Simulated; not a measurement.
# What AlAs (model cell, started as CsCl type) distorts into, part 2 of 3

Aim: this structure of AlAs (model cell, started as CsCl type) is to be tested for unstable modes, and one is followed downhill.

DFT PBE, scalar-relativistic, plane waves, PAW; PAW set soft_1.

So far, highest frequency on the path or at a solved wavevector (cm⁻¹): step 2 (response at finite wavevector) 187. Also lowest frequency on the path (cm⁻¹): step 2 -159.

The structure was built from a prototype and need not be the compound's stable phase.

**4. The mode frozen in, largest atomic shift 0.32 Å**

The atoms are moved along the unstable eigenvector, the largest shift by 0.32 Å, with the cell fixed.

Contents of input.yaml:

```yaml
crystal:
  lattice:
    - [-3.2886624373, 0.0, 3.2886624373]
    - [-3.2886624373, 3.2886624373, 0.0]
    - [-6.5773248746, -3.2886624373, -3.2886624373]
  atoms:
    - { symbol: Al, position: [0.7531669972, 0.7531669972, 0.7404990085] }
    - { symbol: Al, position: [0.4968330028, 0.4968330028, 0.5095009915] }
    - { symbol: Al, position: [0.2468330028, 0.2468330028, 0.2595009915] }
    - { symbol: Al, position: [0.0031669972, 0.0031669972, -0.0095009915] }
    - { symbol: As, position: [0.8890446222, 0.8890446222, 0.3328661333] }
    - { symbol: As, position: [0.625, 0.625, 0.125] }
    - { symbol: As, position: [0.3609553778, 0.3609553778, 0.9171338667] }
    - { symbol: As, position: [0.125, 0.125, 0.625] }
kpoints:
  mp_grid: { grid: [10, 10, 10] }
hamiltonian:
  xc: pbe
  pseudopotentials: { kind: paw, paw: { folder: soft_1 } }
scf:
  occupations: { method: methfessel_paxton, width: 0.2 }
output:
  forces: true
  stress: true
  eigenvalues: true
```

Command:

```bash
$ dft run input.yaml --threads 4 --pin off --max-ram 10240MiB --backend cpu --events-out ev --progress --plain --runs-dir out
```

Numbers of over 12 decimals in the logs are rounded to 6 here.

The program printed:

```text
[...]
Crystal: 8 atoms, lattice volume = 142.271 Å³
Basis set: ecut = 420 eV, 2815 PW (Γ), exchange–correlation on 64×64×108 points (8 copies of the dense FFT grid, shifted against one another)
Bands: 44, of which v1, the nominal top of the filled ones, is band 36 counted from 1 (35 counted from 0)
Symmetry: 12 space group operations
[...]
k-points: 116 of 1000
[...]
k-point 0: bands = [... 32 lower, 7.0238, 9.0181, 9.2117, 9.3299, 9.3299, 9.4052, 9.4052, 9.5112, ... 4 higher]
  k-point 1: bands = [... 32 lower, 6.9891, 8.7375, 8.8913, 9.2513, 9.2513, 9.4657, 9.4657, 10.0172, ... 4 higher]
  k-point 2: bands = [... 32 lower, 7.1630, 8.1956, 8.7796, 9.0432, 9.0432, 9.6412, 9.6412, 10.5969, ... 4 higher]
  k-point 115: bands = [... 32 lower, 8.7882, 9.0674, 9.6424, 10.0772, 10.9623, 10.9790, 11.7121, 11.8644, ... 4 higher]
[key lines of the parts left out:]
SCF converged after 8 iterations
Free energy (F): -21573.640652 eV
Fermi energy:    10.044664 eV
P = ⅓ Tr σ = 1.1194 GPa (11.194 kbar)
```

Elapsed: 7.8 s, on 4 threads of Intel Xeon Platinum 8488C (Sapphire Rapids), shared host; peak memory 0.86 GiB; 30 s of CPU time.

Numbers from this step:

| Item | Value |
| --- | --- |
| pressure | 1.119 GPa |
| energy from the undistorted cell | -16.89 meV/atom |

The energy, extrapolated to zero smearing, is -16.89 meV/atom against the undistorted cell.

The run ends at a pressure of 1.12 GPa, with forces up to 0.40 eV/Å.

**5. Energy along the mode, all amplitudes (two of the runs are shown above)**

An imaginary frequency means negative curvature, so the energy should fall and then rise again as anharmonic terms take over.

Numbers from this step:

```yaml
depth_at_the_lowest_point_sampled: 16.89 meV/atom
largest_atomic_shift_at_that_point: 0.32 Å
```

The energy from the parent by largest atomic shift:

| largest atomic shift (Å) | energy from the parent (meV/atom) |
| --- | --- |
| 0.000 | 0 |
| 0.040 | -0.628 |
| 0.080 | -2.34 |
| 0.140 | -6.17 |
| 0.220 | -12.0 |
| 0.320 | -16.9 |
| 0.450 | -12.2 |
| 0.600 | 19.0 |

Displacement at unit largest shift by atom:

| atom | x (Å) | y (Å) | z (Å) | size |
| --- | --- | --- | --- | --- |
| Al1 | 0.130 | 0.130 | 0.130 | 0.225 |
| Al2 | -0.130 | -0.130 | -0.130 | 0.225 |
| Al3 | -0.130 | -0.130 | -0.130 | 0.225 |
| Al4 | 0.130 | 0.130 | 0.130 | 0.225 |
| As5 | 0.577 | 0.577 | 0.577 | 0.999 |
| As6 | 0.000 | 0.000 | 0.000 | 0.000 |
| As7 | -0.577 | -0.577 | -0.577 | 0.999 |
| As8 | 0.000 | 0.000 | 0.000 | 0.000 |

The lowest of the steps tried is at 0.32 Å, 16.9 meV/atom below the parent; the bottom of the well need not coincide with a step.

**6. Relaxation from the frozen mode**

Starting from the lowest point found, all atoms and the cell are let go, so that strain and other modes of the same symmetry can join in.

Edit input.yaml of step 4 so:

```diff
@@ -25 +25,6 @@
   eigenvalues: true
+relax:
+  adjacent_minimum: "off"
+  f_tol: 0.002
+  max_steps: 120
+  cell: { stress_tol: 0.03 }
```

The program printed:

```text
[...]
Crystal: 8 atoms, lattice volume = 142.271 Å³
Basis set: ecut = 420 eV, 2815 PW (Γ), exchange–correlation on 64×64×108 points (8 copies of the dense FFT grid, shifted against one another)
Bands: 44, of which v1, the nominal top of the filled ones, is band 36 counted from 1 (35 counted from 0)
Symmetry: 12 space group operations
[...]
k-points: 116 of 1000
[...]
SCF iter   1: F=—  HF=-21573.818711 eV  |F-HF|=—  |Δ(HF+E_count)|=         —  Δρ=2.07e-2  dr2=7.69e-1  ethr=3.10e-3  ⟨swp⟩=7.1  Hψ=20263  notcnv=0
[...]
SCF iter   8: F=-21573.640652 eV  HF=-21573.640652 eV  |F-HF|=5.49e-8  |Δ(HF+E_count)|=   8.11e-7  S|Δr|=    0.00e0  Δρ=6.62e-6  dr2=9.36e-8  ethr=1.39e-10  ⟨swp⟩=9.5  Hψ=22797  notcnv=0
SCF 1 converged in 8 iterations: F = -21573.640652 eV  dr2 = 9.36e-8
[...]
relax step   1: F+E_penalty+E_count = -21573.64065236 eV  Δ(F+E_penalty+E_count) = +0.000e0 eV  max|allowed force component| = 2.301e-1 eV/Å  Δτ_max = 0.0000 Å  P = +1.119 GPa  Ω = 142.271 Å³  (8 SCF iters, dr2 threshold 1.00e-7 eV, accepted)
Crystal: 8 atoms, lattice volume = 145.928 Å³
Basis set: ecut = 420 eV, 2845 PW (Γ), exchange–correlation on 64×64×108 points (8 copies of the dense FFT grid, shifted against one another)
[...]
SCF iter   6: F=-21573.705094 eV  HF=-21573.705094 eV  |F-HF|=6.39e-7  |Δ(HF+E_count)|=   4.44e-7  S|Δr|=    0.00e0  Δρ=1.48e-5  dr2=3.06e-7  ethr=1.11e-9  ⟨swp⟩=7.9  Hψ=23976  notcnv=0
SCF 2 converged in 6 iterations: F = -21573.705094 eV  dr2 = 3.06e-7
relax step   2: F+E_penalty+E_count = -21573.70509377 eV  Δ(F+E_penalty+E_count) = -6.444e-2 eV  max|allowed force component| = 8.564e-2 eV/Å  Δτ_max = 0.0766 Å  P = -0.531 GPa  Ω = 145.928 Å³  energy of the carried Pulay correction = -6.922e-4 eV  (6 SCF iters, dr2 threshold 8.00e-7 eV, accepted)
Crystal: 8 atoms, lattice volume = 145.970 Å³
Basis set: ecut = 420 eV, 2851 PW (Γ), exchange–correlation on 64×64×108 points (8 copies of the dense FFT grid, shifted against one another)
[...]
SCF iter   6: F=-21573.727284 eV  HF=-21573.727284 eV  |F-HF|=3.41e-7  |Δ(HF+E_count)|=   5.72e-7  S|Δr|=    0.00e0  Δρ=1.52e-5  dr2=2.73e-7  ethr=1.11e-9  ⟨swp⟩=8.0  Hψ=24760  notcnv=0
SCF 3 converged in 6 iterations: F = -21573.727284 eV  dr2 = 2.73e-7
relax step   3: F+E_penalty+E_count = -21573.72728389 eV  Δ(F+E_penalty+E_count) = -2.219e-2 eV  max|allowed force component| = 2.328e-2 eV/Å  Δτ_max = 0.0828 Å  P = -0.067 GPa  Ω = 145.970 Å³  energy of the carried Pulay correction = -6.999e-4 eV  (6 SCF iters, dr2 threshold 8.00e-7 eV, accepted)
[...]
relax step   4: F+E_penalty+E_count = -21573.72883218 eV  Δ(F+E_penalty+E_count) = -1.548e-3 eV  max|allowed force component| = 5.512e-3 eV/Å  Δτ_max = 0.0194 Å  P = +0.016 GPa  Ω = 145.584 Å³  energy of the carried Pulay correction = -6.277e-4 eV  (6 SCF iters, dr2 threshold 6.88e-8 eV, accepted)
[...]
relax step   5: F+E_penalty+E_count = -21573.72890918 eV  Δ(F+E_penalty+E_count) = -7.699e-5 eV  max|allowed force component| = 1.499e-3 eV/Å  Δτ_max = 0.0048 Å  P = +0.004 GPa  Ω = 145.667 Å³  energy of the carried Pulay correction = -6.432e-4 eV  (5 SCF iters, dr2 threshold 6.86e-9 eV, accepted)
Basis set: ecut = 420 eV, 2851 PW (Γ), exchange–correlation on 64×64×120 points (8 copies of the dense FFT grid, shifted against one another)
[...]
SCF iter   5: F=-21573.729650 eV  HF=-21573.729650 eV  |F-HF|=1.46e-11  |Δ(HF+E_count)|=   1.17e-9  S|Δr|=    0.00e0  Δρ=7.35e-8  dr2=1.14e-11  ethr=1.00e-12  ⟨swp⟩=7.0  Hψ=25072  notcnv=0
SCF 6 converged in 5 iterations: F = -21573.729650 eV  dr2 = 1.14e-11
relax step   6: F+E_penalty+E_count = -21573.72964966 eV  Δ(F+E_penalty+E_count) = -7.405e-4 eV  max|allowed force component| = 1.480e-3 eV/Å  Δτ_max = 0.0000 Å  P = +0.009 GPa  Ω = 145.667 Å³  stress off target by 2.16e-2 GPa  SCF on the basis re-selected at this cell (its energy is not comparable with the rows above)  (5 SCF iters)
basis re-selected at this cell: Δ(F+E_penalty+E_count) = -7.405e-4 eV, ΔP = +0.006 GPa vs the last step (what re-selecting the basis moved, of the pressure what is left beyond the Pulay correction that the steps carried, after the strain that the cell walked since its last selection, with what the two solves' SCF thresholds leave and, on support functions, any second-order correction that the steps lacked; it is no measure of the basis error at this ecutwfc). The dense FFT grid was sized anew with the basis: this SCF ran on 32×32×60 points, the steps before it on 32×32×54, so part of this shift can come from that change (see relax.cell in the input reference). [rest of the remark cut]
SCF converged after 5 iterations
[...]
Free energy (F): -21573.729650 eV
[...]
Internal energy: -21573.730342 eV  (E = F + TS)
E sigma→0 (E₀):  -21573.729823 eV
Entropy (-TS):   0.000693 eV (0.087 meV/atom)
Fermi energy:    9.740734 eV
[...]
--- Forces (eV/Å), atoms counted from 1 ---
  atom   1  Al     0.00030395     0.00030395     0.00030395
  atom   2  Al    -0.00030395    -0.00030395    -0.00030395
  atom   3  Al    -0.00148010    -0.00148010    -0.00148010
  atom   4  Al     0.00148010     0.00148010     0.00148010
  atom   5  As    -0.00113798    -0.00113798    -0.00113798
  atom   6  As    -0.00000000    -0.00000000    -0.00000000
  atom   7  As     0.00113798     0.00113798     0.00113798
  atom   8  As     0.00000000    -0.00000000     0.00000000
  max |Σ_I F_I| component: 1.52e-17 eV/Å
--- Stress (GPa, compression-positive) ---
        0.009401       0.006114       0.006114
        0.006114       0.009401       0.006114
        0.006114       0.006114       0.009401
  P = ⅓ Tr σ = 0.0094 GPa (0.094 kbar)
--- Band table (eV; the first three rows and the last of 116) ---
  k-point 0: bands = [... 32 lower, 6.9906, 8.3583, 8.9032, 8.9897, 8.9897, 9.0868, 9.1952, 9.1952, ... 4 higher]
  k-point 1: bands = [... 32 lower, 6.8801, 8.2899, 8.5171, 8.9213, 8.9213, 9.2466, 9.2466, 9.5506, ... 4 higher]
  k-point 2: bands = [... 32 lower, 6.8441, 7.9252, 8.4090, 8.7412, 8.7412, 9.3940, 9.3940, 10.1810, ... 4 higher]
  k-point 115: bands = [... 32 lower, 8.4532, 8.8021, 9.3050, 9.9529, 10.6545, 10.7380, 11.2935, 11.7305, ... 4 higher]
--- Relaxed structure (5 steps of the walk, 5 accepted, 1 SCFs on fresh bases) ---
  F+E_penalty+E_count = -21573.72964966 eV   max|allowed force component| = 1.480e-3 eV/Å   (the final SCF, on the basis selected at the relaxed cell)
  cell:  # Å, volume = 145.6667 Å³
    - [-3.288163, 0.0, 3.288163]
    - [-3.288163, 3.288163, 1.0408340855860843e-17]
    - [-6.682998, -3.394835, -3.394835]
  atoms:
    - { symbol: Al, position: [0.756994, 0.756994, 0.729017] }
    - { symbol: Al, position: [0.493006, 0.493006, 0.520983] }
    - { symbol: Al, position: [0.240638, 0.240638, 0.278085] }
    - { symbol: Al, position: [0.00936177, 0.00936177, -0.028085] }
    - { symbol: As, position: [0.894659, 0.894659, 0.316024] }
    - { symbol: As, position: [0.625, 0.625, 0.125000] }
    - { symbol: As, position: [0.355341, 0.355341, 0.933976] }
    - { symbol: As, position: [0.125000, 0.125000, 0.625] }
```

Run time: 46 s. Hardware: 4 threads; peak memory 0.91 GiB; 3 min of CPU time.

Step by step:

| step | energy less that of the first step (eV) | largest force component (eV/Å) | pressure (GPa) | volume (Å³) |
| --- | --- | --- | --- | --- |
| 1 | 0.0000 | 0.2301 | 1.12 | 142.27 |
| 2 | -0.0644 | 0.0856 | -0.53 | 145.93 |
| 3 | -0.0866 | 0.0233 | -0.07 | 145.97 |
| 4 | -0.0882 | 0.0055 | 0.02 | 145.58 |
| 5 | -0.0883 | 0.0015 | 0.00 | 145.67 |
| 6* | -0.0890 | 0.0015 | 0.01 | 145.67 |

Relaxation steps marked * repeat the geometry before them on a plane-wave basis chosen anew for their cell, so energy and pressure can jump there.

Forces are held to the 12 operations that the run works with; a distortion that breaks them can't arise in this run.

| conventional cell, symmetrised | before | after | change |
| --- | --- | --- | --- |
| a (Å) | 4.651 | 4.650 | -0.0 % |
| b (Å) | 4.651 | 4.650 | -0.0 % |
| c (Å) | 22.785 | 23.335 | +2.4 % |
| volume (Å³/atom) | 17.78 | 18.21 | +2.4 % |

The atoms that moved most (Å, as changes of fractional coordinates times the final cell):

| atom | dx | dy | dz | length |
| --- | --- | --- | --- | --- |
| Al3 | -0.083 | -0.083 | -0.083 | 0.145 |
| Al4 | 0.083 | 0.083 | 0.083 | 0.145 |
| As5 | 0.076 | 0.076 | 0.076 | 0.131 |
| As7 | -0.076 | -0.076 | -0.076 | 0.131 |
| Al1 | 0.052 | 0.052 | 0.052 | 0.089 |
| Al2 | -0.052 | -0.052 | -0.052 | 0.089 |

Final coordinates:

```cif
data_structure
_symmetry_space_group_name_H-M 'P 1'
_symmetry_Int_Tables_number 1
_cell_length_a 4.6502
_cell_length_b 4.6502
_cell_length_c 8.2287
_cell_angle_alpha 73.587
_cell_angle_beta 73.587
_cell_angle_gamma 60.000
_cell_volume 145.67
loop_
_atom_site_label
_atom_site_type_symbol
_atom_site_fract_x
_atom_site_fract_y
_atom_site_fract_z
_atom_site_occupancy
Al1 Al 0.75699 0.75699 0.72902 1
Al2 Al 0.49301 0.49301 0.52098 1
Al3 Al 0.24064 0.24064 0.27809 1
Al4 Al 0.00936 0.00936 0.97191 1
As5 As 0.89466 0.89466 0.31602 1
As6 As 0.62500 0.62500 0.12500 1
As7 As 0.35534 0.35534 0.93398 1
As8 As 0.12500 0.12500 0.62500 1
```

Numbers from this step:

```yaml
pressure: 0.009401 GPa
volume_per_atom: 18.21 Å³
```

The distorted start has space group R-3m; the relaxation ends in R-3m.

**7. The new phase in its own primitive cell**

The relaxed structure is symmetrised, reduced to its primitive cell and relaxed tightly, as its phonons need.

Contents of input.yaml:

```yaml
crystal:
  lattice:
    - [2.3250827058, 1.3423871261, 7.778448473]
    - [-2.3250827058, 1.3423871261, 7.778448473]
    - [0.0, -2.6847742521, 7.778448473]
  atoms:
    - { symbol: Al, position: [0.1319943083, 0.1319943083, 0.1319943083] }
    - { symbol: Al, position: [0.8680056917, 0.8680056917, 0.8680056917] }
    - { symbol: Al, position: [0.6156382312, 0.6156382312, 0.6156382312] }
    - { symbol: Al, position: [0.3843617688, 0.3843617688, 0.3843617688] }
    - { symbol: As, position: [0.2696586868, 0.2696586868, 0.2696586868] }
    - { symbol: As, position: [0.0, 0.0, 0.0] }
    - { symbol: As, position: [0.7303413132, 0.7303413132, 0.7303413132] }
    - { symbol: As, position: [0.5, 0.5, 0.5] }
kpoints:
  mp_grid: { grid: [9, 9, 9] }
hamiltonian:
  xc: pbe
  pseudopotentials: { kind: paw, paw: { folder: soft_1 } }
scf:
  occupations: { method: methfessel_paxton, width: 0.2 }
output:
  forces: true
  stress: true
  eigenvalues: true
relax:
  adjacent_minimum: "off"
  f_tol: 0.001
  max_steps: 60
  cell: { stress_tol: 0.01 }
```

The program printed:

```text
[...]
- [0, -2.691605, 7.738748]
  atoms:
    - { symbol: Al, position: [0.131922, 0.131922, 0.131922] }
    - { symbol: Al, position: [0.868078, 0.868078, 0.868078] }
    - { symbol: Al, position: [0.615831, 0.615831, 0.615831] }
    - { symbol: Al, position: [0.384169, 0.384169, 0.384169] }
    - { symbol: As, position: [0.270044, 0.270044, 0.270044] }
    - { symbol: As, position: [0, 0, 0] }
    - { symbol: As, position: [0.729956, 0.729956, 0.729956] }
    - { symbol: As, position: [0.5, 0.5, 0.5] }
[key lines of the parts left out:]
SCF converged after 5 iterations
Free energy (F): -21573.749371 eV
Fermi energy:    9.742404 eV
P = ⅓ Tr σ = -0.0003 GPa (-0.003 kbar)
```

It took 37 s on 4 threads; peak memory 0.83 GiB.

The steps of the relaxation:

| step | energy less that of the first step (eV) | largest force component (eV/Å) | pressure (GPa) | volume (Å³) |
| --- | --- | --- | --- | --- |
| 1 | 0.0000 | 0.0752 | -0.04 | 145.67 |
| 2 | -0.0020 | 0.0088 | 0.01 | 145.73 |
| 3 | -0.0023 | 0.0040 | 0.00 | 145.70 |
| 4 | -0.0023 | 0.0026 | 0.01 | 145.65 |
| 5 | -0.0023 | 0.0004 | -0.01 | 145.68 |
| 6 | -0.0023 | 0.0001 | 0.00 | 145.66 |
| 7* | -0.0024 | 0.0001 | 0.00 | 145.66 |

Relaxation steps marked * repeat the geometry before them on a plane-wave basis chosen anew for their cell, so energy and pressure can jump there.

Forces are held to the 12 operations that the run works with; a distortion that breaks them can't arise in this run.

| conventional cell, symmetrised | before | after | change |
| --- | --- | --- | --- |
| a (Å) | 4.650 | 4.662 | +0.3 % |
| b (Å) | 4.650 | 4.662 | +0.3 % |
| c (Å) | 23.335 | 23.216 | -0.5 % |
| volume (Å³/atom) | 18.21 | 18.21 | -0.0 % |

Final coordinates:

```cif
data_structure
_symmetry_space_group_name_H-M 'P 1'
_symmetry_Int_Tables_number 1
_cell_length_a 8.1935
_cell_length_b 8.1935
_cell_length_c 8.1935
_cell_angle_alpha 33.057
_cell_angle_beta 33.057
_cell_angle_gamma 33.057
_cell_volume 145.66
loop_
_atom_site_label
_atom_site_type_symbol
_atom_site_fract_x
_atom_site_fract_y
_atom_site_fract_z
_atom_site_occupancy
Al1 Al 0.13192 0.13192 0.13192 1
Al2 Al 0.86808 0.86808 0.86808 1
Al3 Al 0.61583 0.61583 0.61583 1
Al4 Al 0.38417 0.38417 0.38417 1
As5 As 0.27004 0.27004 0.27004 1
As6 As 0.00000 0.00000 0.00000 1
As7 As 0.72996 0.72996 0.72996 1
As8 As 0.50000 0.50000 0.50000 1
```

Numbers from this step:

```yaml
pressure: -2.64e-4 GPa
```

The largest force component left is 0.081 meV/Å and the pressure is 0.000 GPa, within the tolerances set. The cell now holds 18.21 Å³/atom.

[end of part 2 of 3]

[Logs are printed without paths, hosts, clocks, repeated set-up lines and the standing remarks that a program may print on its own settings, such as how far it seeks lower states.]

[Hosts, paths, dates, database ids (printed as entryN), source tags and the programs' standing remarks are cut or masked in the printed files.]
